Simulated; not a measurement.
Records of electronic-structure calculations.

```cif
data_cu
_symmetry_space_group_name_H-M 'P 1'
_symmetry_Int_Tables_number 1
_cell_length_a 7.2200
_cell_length_b 2.5527
_cell_length_c 22.1053
_cell_angle_alpha 90.000
_cell_angle_beta 90.000
_cell_angle_gamma 90.000
_cell_volume 407.40
loop_
_atom_site_label
_atom_site_type_symbol
_atom_site_fract_x
_atom_site_fract_y
_atom_site_fract_z
_atom_site_occupancy
Cu1 Cu 0.00000 0.00000 0.38452 1
Cu2 Cu 0.50000 0.00000 0.38452 1
Cu3 Cu 0.25000 0.50000 0.44226 1
Cu4 Cu 0.75000 0.50000 0.44226 1
Cu5 Cu 0.00000 0.00000 0.49778 1
Cu6 Cu 0.50000 0.00000 0.50095 1
Cu7 Cu 0.25448 0.50000 0.55624 1
Cu8 Cu 0.74552 0.50000 0.55624 1
Cu9 Cu 0.00000 0.00000 0.60729 1
_calc_subject 'Simulated STM of Cu(110)-(1x2) missing row'
_calc_method 'plane-wave DFT, PBE-D3(BJ), built-in PAW; Tersoff-Hamann images (and 4 further levels or steps)'
_calc_program 'unnamed code'
_calc_settings_of_one_run 'cutoff 420 eV, 8×24×1 k-mesh, Fermi-Dirac occupations, smearing width 0.05 eV, surface Cu(110)-(1x2) missing row, biases (-0.3, -1, -2, 0.3, 1, 2) V, heights (3.5) Å'
_calc_cost '6 runs, 4.5 min in all on 4 threads of Intel Xeon 6975P-C (Granite Rapids), shared host (the runs of this entry)'
_calc_notes 'The program’s warnings: published levels not confirmed and xc potential rough in thin density. The in-plane cell was held at the value typed in, not relaxed.'
_calc_work_function '4.55 eV'
_calc_filled_states_sample_bias_minus_0p3_v_setpoint_the_mean_density_at_3p5_a 'corrugation 0.76 Å, highest over Cu'
_calc_filled_states_sample_bias_minus_1_v_setpoint_the_mean_density_at_3p5_a 'corrugation 0.98 Å, highest over Cu'
_calc_filled_states_sample_bias_minus_2_v_setpoint_the_mean_density_at_3p5_a 'corrugation 1.0 Å, highest over Cu'
_calc_empty_states_sample_bias_plus_0p3_v_setpoint_the_mean_density_at_3p5_a 'corrugation 0.74 Å, highest over Cu'
_calc_empty_states_sample_bias_plus_1_v_setpoint_the_mean_density_at_3p5_a 'corrugation 1.0 Å, highest over Cu'
_calc_empty_states_sample_bias_plus_2_v_setpoint_the_mean_density_at_3p5_a 'corrugation 1.4 Å, highest over Cu'
```

[Logs are printed without paths, hosts, clocks, repeated set-up lines and the standing remarks that a program may print on its own settings, such as how far it seeks lower states.]

[Hosts, paths, dates, database ids (printed as entryN), source tags and the programs' standing remarks are cut or masked in the printed files.]
